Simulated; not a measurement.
# Ga2S2 monolayer in a perpendicular field, part 2 of 2

Aim: how the Ga2S2 monolayer screens a field along its normal, and what the field does to its bands. A positive field points along +c.

Plane-wave DFT, PBE-D3(BJ), built-in PAW (set soft_1); PAW set soft_1.

So far. Step 2 (Relaxing the slab): The lattice constant a goes from 3.588 to 3.591 Å.

### 3. Atoms held, field 0

A sawtooth potential applies the field, turning back in the middle of the vacuum. With the dipole correction the typed value is the field outside the slab. The induced dipole is small, so the SCF threshold is tight.

The cell differs from the one that the last finished run ended in (c 39.839 → 22.636 Å).

Contents of input.yaml:

```yaml
crystal:
  lattice:
    - [3.591439389, 0.0, 0.0]
    - [-1.7957196945, 3.1102777471, 0.0]
    - [0.0, 0.0, 22.636319143]
  atoms:
    - { symbol: S, position: [0.3333333333, 0.6666666667, 0.3975911429] }
    - { symbol: Ga, position: [0.0, 0.0, 0.4458710061] }
    - { symbol: Ga, position: [0.0, 0.0, 0.5541289939] }
    - { symbol: S, position: [0.3333333333, 0.6666666667, 0.6024088571] }
kpoints:
  mp_grid: { grid: [18, 18, 1] }
  band_path:
    path: [[0, 0, 0], [0.5, 0, 0], [0.33333333, 0.33333333, 0], [0, 0, 0]]
    npoints: 16
hamiltonian:
  xc: pbe
  dispersion: d3bj
  pseudopotentials: { kind: paw, paw: { folder: soft_1 } }
scf:
  occupations: { method: fermi_dirac, width: 0.02585 }
  convergence: { dr2_threshold: 1.0e-10 }
efield:
  axis: 3
  dipole_correction: true
  ramp_position: 0.97
  ramp_width: 0.06
  amplitude: 0
output:
  dos: { projected: true, e_range: [-6, 5] }
  write_potential: true
  write_density: true
  volumetric_format: npy
  elf: true
```

The run is started by

```
dft run input.yaml --threads 2 --pin off --max-ram 3072MiB --backend cpu --events-out ev --progress --plain --runs-dir out
```

Numbers of over 12 decimals in the logs are rounded to 6 here.

The log of the run:

```text
[...]
Crystal: 4 atoms, lattice volume = 252.856 Å³
Basis set: ecut = 420 eV, 4851 PW (Γ)
Bands: 23, of which v1, the nominal top of the filled ones, is band 19 counted from 1 (18 counted from 0)
Symmetry: 6 space group operations
k-points: 37 of 324 (time reversal used)
[...]
SCF iter   1: F=—  HF=-9374.079610 eV  |F-HF|=—  |Δ(HF+E_count)|=         —  Δρ=2.57e-2  dr2=1.92e0  ethr=3.10e-3  p=-0.000 e·Å  D=-4.35e-14 V/Å  ΔV_dip=0.00 eV  dr2_dipole=3.91e-8  V_vac-E_F(+/−)=5.76/5.76 eV  ⟨swp⟩=10.7  Hψ=5542  notcnv=0
efield: sawtooth ramp at fractional position 0.9700 (set: `efield.ramp_position`, or a place that a band, a saddle search or an elastic batch's reference lends), width 0.0600; the density the first Hamiltonian is built on has a dipole p = -0.000 e·Å; the dipole correction subtracts the counter field D = -4.35e-14 V/Å, which shifts the + side's vacuum level by +0.00 eV against the − side's; the planar-averaged density in the ramp window peaks in size at 6.5e-6 e/Å³
[...]
SCF iter   2: F=—  HF=-9373.785975 eV  |F-HF|=—  |Δ(HF+E_count)|=   2.94e-1  Δρ=1.47e-2  dr2=9.41e-1  ethr=3.10e-3  p=-0.000 e·Å  D=-1.18e-4 V/Å  ΔV_dip=0.00 eV  dr2_dipole=8.44e-7  V_vac-E_F(+/−)=5.62/5.62 eV  ⟨swp⟩=4.0  Hψ=2386  notcnv=0
[...]
SCF iter  14: F=-9373.636103 eV  HF=-9373.636103 eV  |F-HF|=1.64e-11  |Δ(HF+E_count)|=  3.82e-11  Δρ=6.42e-8  dr2=1.03e-11  ethr=1.00e-12  p=0.000 e·Å  D=3.85e-8 V/Å  ΔV_dip=-0.00 eV  dr2_dipole=6.39e-15  V_vac-E_F(+/−)=4.97/4.97 eV  ⟨swp⟩=1.4  Hψ=2168  notcnv=0
SCF 1 converged in 14 iterations: F = -9373.636103 eV  dr2 = 1.03e-11
[...]
NSCF: frozen V_eff on 49 k-points
efield: sawtooth ramp at fractional position 0.9700 (kept from the solve that this one continues, or follows in the run), width 0.0600; the density the first Hamiltonian is built on has a dipole p = 0.000 e·Å; the dipole correction subtracts the counter field D = 3.85e-8 V/Å, which shifts the + side's vacuum level by -0.00 eV against the − side's; the planar-averaged density in the ramp window peaks in size at 6.6e-6 e/Å³
WARN: The output density's exchange-correlation potential varies sharply where the density is thin. Do not read a vacuum level from v_tot or v_xc, or from such a field of the output density. On a cell that repeats whose density bears no net charge and no dipole along the vacuum's axis use v_es (v_loc + v_h of the components); under efield.dipole_correction with no amplitude use v_es + v_field, which holds any externa [...]
SCF converged after 14 iterations
Free energy (F): -9373.636103 eV
[...]
Internal energy: -9373.636103 eV  (E = F + TS)
E sigma→0 (E₀):  -9373.636103 eV
Fermi energy:    -0.921953 eV
Dipole field:    D = 0.000000 V/Å  (p = 0.000000 e·Å, saw-weighted, corrected)
Work function:   Φ+ = 4.9747 eV   Φ− = 4.9748 eV
Levels:          The Fermi level and band energies are counted from a zero that moves with the ramp; work functions are not
[...]
--- Band table (eV; the first three rows and the last of 37) ---
  k-point 0: bands = [... 15 lower, -3.0273, -2.9307, -2.9307, -2.3230, 0.3924, 1.4621, 3.1823, 3.1823]
  k-point 1: bands = [... 15 lower, -3.1645, -3.0786, -2.9760, -2.2822, 0.5907, 1.6566, 2.9997, 3.2446]
  k-point 2: bands = [... 15 lower, -3.6960, -3.2199, -3.1016, -2.2332, 1.0043, 1.9667, 2.7601, 3.4054]
  k-point 36: bands = [... 15 lower, -5.9369, -4.3939, -3.7656, -3.5643, 0.5333, 1.6792, 2.7825, 3.5849]
```

Run time: 24 s. Hardware: 2 threads of Arm Neoverse V1, shared host; peak memory 0.55 GiB.

This step gave:

- gap on the k-mesh: 2.543 eV
- dipole along the normal: 1.88e-7 e·Å
- gap along the path: 2.541 eV
- smallest direct gap along the path: 2.715 eV
- ionisation energy, upper face: 6.267 eV
- electron affinity, upper face: 3.726 eV
- gap, the smaller of path and mesh: 2.541 eV

Running mean over a fixed 2.7 Å (it still follows the layers) of the planar mean; the ramp of the sawtooth is left out. Table of electron's electrostatic potential energy less the Fermi level by z:

z (Å), electron's electrostatic potential energy less the Fermi level (eV) and a bar from the least value:
```
      3.0       4.97 ##############################
      3.5       4.97 ##############################
      4.0       4.97 ##############################
      4.5       4.97 ##############################
      5.0       4.97 ##############################
      5.5       4.97 ##############################
      6.0       4.94 ##############################
      6.5       4.84 ##############################
      7.0       4.31 ############################
      7.5       2.62 ######################
      8.0       0.19 #############
      8.5      -1.75 ######
      9.0      -2.53 ###
      9.5      -3.28 
     10.0      -2.85 ##
     10.5      -1.44 #######
     11.0      -0.10 ############
     11.5       0.11 ############
     12.0      -1.05 ########
     12.5      -2.48 ###
     13.0      -3.35 
     13.5      -2.74 ##
     14.0      -2.01 #####
     14.5      -0.48 ##########
     15.0       2.00 ###################
     15.5       3.97 ##########################
     16.0       4.76 #############################
     16.5       4.93 ##############################
     17.0       4.96 ##############################
     17.5       4.97 ##############################
     18.0       4.97 ##############################
     18.5       4.97 ##############################
     19.0       4.97 ##############################
     19.5       4.97 ##############################
```

The density of states has structure finer than the step of the table below, so its rows give means over 0.25 eV, whole bins alone (the curve runs from -6 to 3.24 eV). Peaks (eV: height): -4.590: 6.26, -3.520: 9.15, -3.110: 8.07, -2.440: 4.01, -1.310: 6.92, 1.690: 4.12, 2.550: 5.56.

Density of states against energy, zero at the Fermi level of the run, which the smearing sets inside the gap; means over each step:

```tsv
energy (eV)	density of states (states/eV a cell)
-5.75	0.423
-5.50	0.397
-5.25	0.773
-5.00	1.06
-4.75	2.51
-4.50	4.24
-4.25	1.46
-4.00	1.94
-3.75	2.95
-3.50	5.12
-3.25	4.04
-3.00	5.17
-2.75	1.86
-2.50	2.78
-2.25	2.47
-2.00	1.28
-1.75	1.03
-1.50	1.34
-1.25	1.48
-1.00	0
-0.75	0
-0.50	0
-0.25	0
0.00	0
0.25	0
0.50	0
0.75	0
1.00	0
1.25	0.508
1.50	1.99
1.75	3.10
2.00	2.43
2.25	2.90
2.50	3.65
2.75	1.09
3.00	0.335
```

Projected DOS per atom over height of the atomic layer and energy from the Fermi level. Layers: S Ga Ga S from below.

Ten even steps from '_' (0.00 states/eV) to '@' (1.85 states/eV), each cell a mean:
```
________
::----::
::====::
::====::
........
________
________
________
________
________
..____..
::....::
::....::
==::::==
##....##
@@::::@@
##::::##
--....--
**----**
::....::
..____..
________
```
Columns: height of the atomic layer (Å) from 9 to 13.6 (not evenly spaced); rows upwards: energy from the Fermi level (eV) from -5.96 to 3.22.

Electronic bands along the path, in eV, zero at the Fermi level of the run, which the smearing sets inside the gap:

```tsv
point	band 16	band 17	band 18	band 19	band 20	band 21	band 22	band 23
Γ	-2.11	-2.01	-2.01	-1.40	1.31	2.38	4.10	4.10
halfway	-3.57	-2.83	-2.66	-1.39	1.93	2.28	4.29	4.30
M	-3.40	-3.18	-3.11	-2.49	1.25	1.50	3.35	3.57
halfway	-4.22	-3.75	-2.95	-2.48	1.70	2.22	3.81	4.21
K	-5.01	-3.47	-2.84	-2.64	1.46	2.60	3.70	4.51
halfway	-3.52	-3.46	-3.25	-1.45	2.46	2.72	3.71	4.76
Γ	-2.11	-2.01	-2.01	-1.40	1.31	2.38	4.10	4.10
```

Electrostatic potential energy in the ca plane at fractional y = 0.667, with atoms of S within 0.2 Å of it. With pseudopotentials it is smooth inside the atoms' cores, unlike the true potential.

Values in eV, 5 rows by 16 columns, each cell a mean:
```
  4   4   4   4   4   4   3   1  -6  -2  -2  -5   1   3   4   4
  4   4   4   4   4   4   3  -2  -4  -1  -1  -4  -2   3   4   4
  4   4   4   4   4   4  -1 -31 -12   2   1 -14 -30   0   4   4
  4   4   4   4   4   4  -3 -36 -17   2   2 -19 -36  -2   4   4
  4   4   4   4   4   4   2 -11  -5   0   0  -5 -10   2   4   4
```
Columns run along c (16.0 Å, from fractional 0.07 to 0.78 of the cell; values clipped at the 3rd and 97th percentile), rows up along a (3.6 Å). Atoms in or near the plane, at fractional coordinates: S at (0.40, 0.33), S at (0.60, 0.33).

ELF in the ca plane at fractional y = 0.667, with atoms of S within 0.2 Å of it. It is the smooth field of the valence electrons, not physical close to the nuclei.

Ten even steps from '0' (0.00) to '9' (0.93), each cell a mean:
```
00000000000000000011233223454222332110000000
00000000000000000000112223454322211000000000
00000000000000000134554322343223555431000000
00000000000000014688888642111247888886310000
00000000000000146899668852000258857998631000
00000000000000257998105752000268402999742000
00000000000000247999326852000268624999741000
00000000000000135799888742101257888997521000
00000000000000002467777432222235777764200000
```
Columns run along c (16.0 Å, from fractional 0.07 to 0.78 of the cell), rows up along a (3.6 Å). Atoms in or near the plane, at fractional coordinates: S at (0.40, 0.33), S at (0.60, 0.33).

Valence density in the ca plane at fractional y = 0.667, with atoms of S within 0.2 Å of it. It is the smooth field of the valence electrons, not physical close to the nuclei.

Ten even steps from '0' (0.0 e/Å³) to '9' (1.1 e/Å³), each cell a mean:
```
00000000000000000000111211101112111000000000
00000000000000000000011221111122110000000000
00000000000000000001122211000112221000000000
00000000000000000013564310000113565310000000
00000000000000000137998410000025999730000000
00000000000000000159538620000026836941000000
00000000000000000149768520000026968841000000
00000000000000000025887310000014787520000000
00000000000000000001333211000112332100000000
```
Columns run along c (16.0 Å, from fractional 0.07 to 0.78 of the cell), rows up along a (3.6 Å). Atoms in or near the plane, at fractional coordinates: S at (0.40, 0.33), S at (0.60, 0.33).

The gap is 2.54 eV, with the valence edge 6.27 eV and the conduction edge 3.73 eV under the upper vacuum level.

### 4. Atoms held, field 0.1 V/Å

input.yaml: that of step 3 with these lines changed.

```diff
@@ -25,7 +25,6 @@
   dipole_correction: true
-  ramp_position: 0.97
-  ramp_width: 0.06
-  amplitude: 0
+  ramp_position: 0.9448
+  ramp_width: 0.1104
+  amplitude: 0.1
 output:
-  dos: { projected: true, e_range: [-6, 5] }
   write_potential: true
@@ -33,2 +32 @@
   volumetric_format: npy
-  elf: true
```

The log of the run:

```text
[...]
Crystal: 4 atoms, lattice volume = 252.856 Å³
Basis set: ecut = 420 eV, 4851 PW (Γ)
Bands: 23, of which v1, the nominal top of the filled ones, is band 19 counted from 1 (18 counted from 0)
Symmetry: 6 space group operations
k-points: 37 of 324 (time reversal used)
[...]
--- Band table (eV; the first three rows and the last of 37) ---
  k-point 0: bands = [... 15 lower, -3.0317, -2.9271, -2.9271, -2.3234, 0.3915, 1.4619, 3.1816, 3.1816]
  k-point 1: bands = [... 15 lower, -3.1613, -3.0828, -2.9727, -2.2827, 0.5898, 1.6564, 2.9962, 3.2440]
  k-point 2: bands = [... 15 lower, -3.6933, -3.2235, -3.0988, -2.2336, 1.0033, 1.9664, 2.7577, 3.4048]
  k-point 36: bands = [... 15 lower, -5.9364, -4.3953, -3.7651, -3.5647, 0.5327, 1.6787, 2.7820, 3.5844]
[key lines of the parts left out:]
SCF converged after 13 iterations
Free energy (F): -9373.638055 eV
Fermi energy:    -0.922581 eV
Dipole field:    D = 0.027940 V/Å  (p = 0.039042 e·Å, saw-weighted, corrected)
```

The job ended after 23 s (2 threads; peak memory 0.53 GiB; 46 s of CPU time).

The dipole is 0.0390 e·Å, and the gap 2.540 eV.

### 5. Atoms held, field -0.1 V/Å

input.yaml: that of step 4 with these lines changed.

```diff
@@ -27,3 +27,3 @@
   ramp_width: 0.1104
-  amplitude: 0.1
+  amplitude: -0.1
 output:
```

The log of the run:

```text
[...]
Crystal: 4 atoms, lattice volume = 252.856 Å³
Basis set: ecut = 420 eV, 4851 PW (Γ)
Bands: 23, of which v1, the nominal top of the filled ones, is band 19 counted from 1 (18 counted from 0)
Symmetry: 6 space group operations
k-points: 37 of 324 (time reversal used)
[...]
--- Band table (eV; the first three rows and the last of 37) ---
  k-point 0: bands = [... 15 lower, -3.0317, -2.9271, -2.9271, -2.3234, 0.3915, 1.4619, 3.1816, 3.1816]
  k-point 1: bands = [... 15 lower, -3.1613, -3.0828, -2.9727, -2.2827, 0.5898, 1.6564, 2.9962, 3.2440]
  k-point 2: bands = [... 15 lower, -3.6933, -3.2235, -3.0988, -2.2336, 1.0033, 1.9664, 2.7577, 3.4048]
  k-point 36: bands = [... 15 lower, -5.9364, -4.3953, -3.7651, -3.5647, 0.5327, 1.6787, 2.7820, 3.5844]
[key lines of the parts left out:]
SCF converged after 13 iterations
Free energy (F): -9373.638055 eV
Fermi energy:    -0.922580 eV
Dipole field:    D = -0.027940 V/Å  (p = -0.039043 e·Å, saw-weighted, corrected)
```

It took 23 s on 2 threads; peak memory 0.53 GiB.

The dipole is -0.0390 e·Å, and the gap 2.540 eV.

### 6. Response, atoms held

This step: plane-wave DFT, PBE-D3(BJ), built-in PAW (set soft_1); response to a field along the normal, atoms held; PAW set soft_1.

The dipoles give the slope, and the difference of two potentials shows where the field is screened.

Numbers from this step:

```
equivalent conductor thickness p/(ε₀AE) : 6.325 Å
distance between the outer atoms        : 4.636 Å
```

Table of dipole of the cell by applied field:

```tsv
applied field (V/Å)	dipole of the cell (e·Å)
-0.1000	-0.0390
0.0000	1.9e-7
0.1000	0.0390
```

Local field over the applied field, running mean. From the potentials at -0.1 and 0.1 V/Å; running mean over 2.5 Å. Local field over applied field against z:

```tsv
z (Å)	local field over applied field
4.5	0.999
5.0	0.997
5.5	0.990
6.0	0.972
6.5	0.926
7.0	0.827
7.5	0.674
8.0	0.497
8.5	0.321
9.0	0.182
9.5	0.112
10.0	0.0892
10.5	0.0918
11.0	0.117
11.5	0.122
12.0	0.0972
12.5	0.0874
13.0	0.102
13.5	0.156
14.0	0.277
14.5	0.448
15.0	0.627
15.5	0.790
16.0	0.905
16.5	0.963
17.0	0.987
17.5	0.996
18.0	0.999
18.5	1.000
```

Electrons, planar mean, per unit field. The induced electron density by z:

```tsv
z (Å)	induced electron density (e/Å³ per V/Å)
4.5	4.0e-6
5.0	1.3e-5
5.5	4.1e-5
6.0	1.3e-4
6.5	3.6e-4
7.0	9.6e-4
7.5	0.00223
8.0	0.00357
8.5	0.00234
9.0	9.6e-4
9.5	2.0e-4
10.0	-0.00125
10.5	-1.2e-4
11.0	7.8e-4
11.5	-5.0e-4
12.0	-4.7e-4
12.5	0.00145
13.0	2.1e-4
13.5	-8.9e-4
14.0	-0.00170
14.5	-0.00356
15.0	-0.00268
15.5	-0.00123
16.0	-4.7e-4
16.5	-1.7e-4
17.0	-5.6e-5
17.5	-1.8e-5
18.0	-5.5e-6
18.5	-1.7e-6
```

The smaller of the gaps on the path and on the k-mesh, counted as 0 under 0.03 eV. The gap stays at 2.54 eV for applied field from -0.1 to 0.1 V/Å.

By hand: between -0.1 and 0.1 V/Å the dipole changes by 0.07809 e·Å, a slope of 0.3904 e·Å²/V. A perfect conductor of thickness t has p = ε₀AEt, so t = 180.95 × 0.3904 / 11.170 = 6.32 Å (e/ε₀ = 180.95 V·Å, A in Å²).

The induced dipole is that of a conductor 6.32 Å thick.

### 7. What came out

| Quantity | Value |
| --- | --- |
| gap without field | 2.54 eV |
| ionisation energy, upper face | 6.27 eV |
| electron affinity, upper face | 3.73 eV |
| equivalent conductor thickness, atoms held | 6.32 Å |

The induced dipole equals that of a perfect conductor 6.32 Å thick, while the outer atoms lie 4.64 Å apart; an out-of-plane ε follows only once a thickness t is chosen, by 1 − 1/ε = 6.32 Å / t. The gap stays within 0.01 eV of 2.54 eV over the fields run, up to 0.1 V/Å in size. Semilocal functionals give gaps that are too small, and excitons are not included. Spin-orbit coupling is left out.

[Logs are printed without paths, hosts, clocks, repeated set-up lines and the standing remarks that a program may print on its own settings, such as how far it seeks lower states.]

[Hosts, paths, dates, database ids (printed as entryN), source tags and the programs' standing remarks are cut or masked in the printed files.]

[Maps of the electrostatic potential energy from the program leave out the sawtooth potential of an applied field or a dipole correction, so their vacuum need not be flat; planar profiles and work functions include it.]
